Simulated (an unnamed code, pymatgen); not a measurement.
## Indexing a powder pattern

The list is the powder pattern of one crystalline phase, taken with neutrons of λ = 2.0775 Å. Its formula is MgBe3S4.

Calculated pattern (pymatgen): kinematic powder neutron diffraction, constant wavelength, bound coherent scattering lengths of natural elements, Lorentz factor 1/(sin² θ cos θ), nuclear scattering alone, no thermal factor. Listed are lines of intensity 0.1 or more between 5° and 90°.

```
2θ (°)   d (Å)      I
23.538  5.0927    3.0
33.531  3.6011    1.1
41.377  2.9403   94.3
48.151  2.5463   17.9
54.270  2.2775    0.2
59.950  2.0791    2.1
70.467  1.8005  100.0
75.455  1.6976    1.7
80.332  1.6105    0.9
85.139  1.5355   97.1
89.913  1.4701   10.9
```

Q: What are the crystal system, the lattice parameters and the possible space groups?

Take 1/d² = (2 sin θ/λ)² for each line. The values are whole multiples N of one number, 0.038557 Å⁻², so the metric is cubic with N = h² + k² + l².

| 2θ (°) | 1/d² (Å⁻²) | N | hkl | a = d√N (Å) |
| --- | --- | --- | --- | --- |
| 23.538 | 0.03856 | 1 | 100 | 5.0928 |
| 33.531 | 0.07711 | 2 | 110 | 5.0927 |
| 41.377 | 0.11567 | 3 | 111 | 5.0927 |
| 48.151 | 0.15423 | 4 | 200 | 5.0927 |
| 54.270 | 0.19279 | 5 | 210 | 5.0927 |
| 59.950 | 0.23135 | 6 | 211 | 5.0927 |
| 70.467 | 0.30846 | 8 | 220 | 5.0927 |
| 75.455 | 0.34702 | 9 | 221, 300 | 5.0927 |
| 80.332 | 0.38557 | 10 | 310 | 5.0927 |
| 85.139 | 0.42412 | 11 | 311 | 5.0927 |
| 89.913 | 0.46269 | 12 | 222 | 5.0927 |

Cell: a = 5.0927 Å; volume 132.1 Å³.

In the true structure no condition holds for general hkl: the lattice is primitive. The space group sets no further condition on zones or rows. Absences alone leave P23, Pm-3, P432, P-43m and Pm-3m; intensities must choose among them.

In the model, 1 formula unit of MgBe3S4 fills the cell, 16.5 Å³ a site, density 2.26 g/cm³.

Structure used (MgBe₃S₄, P-43m (no. 215)):

| site | atom | x | y | z |
| --- | --- | --- | --- | --- |
| 4e | S | 0.2315 | 0.2315 | 0.2315 |
| 1b | Mg | 1/2 | 1/2 | 1/2 |
| 3d | Be | 1/2 | 0 | 0 |

A made-up structure: cell and coordinates come from a PBE relaxation of a made-up starting structure.

What the underlying runs cost (MgBe3S4), all on 4 threads of AMD EPYC 9B45 (Zen 5), shared host:

| program | run | level | atoms | k-mesh | cutoff | wall time |
| --- | --- | --- | --- | --- | --- | --- |
| pymatgen | neutron powder pattern | – | – | – | – | 0.82 s |
| unnamed code | cell relaxation | PBE | 8 | 5×5×5 | 420 eV | 1.2 s |

[Logs are printed without paths, hosts, clocks, repeated set-up lines and the standing remarks that a program may print on its own settings, such as how far it seeks lower states.]

[A formula made up here can match a known compound.]
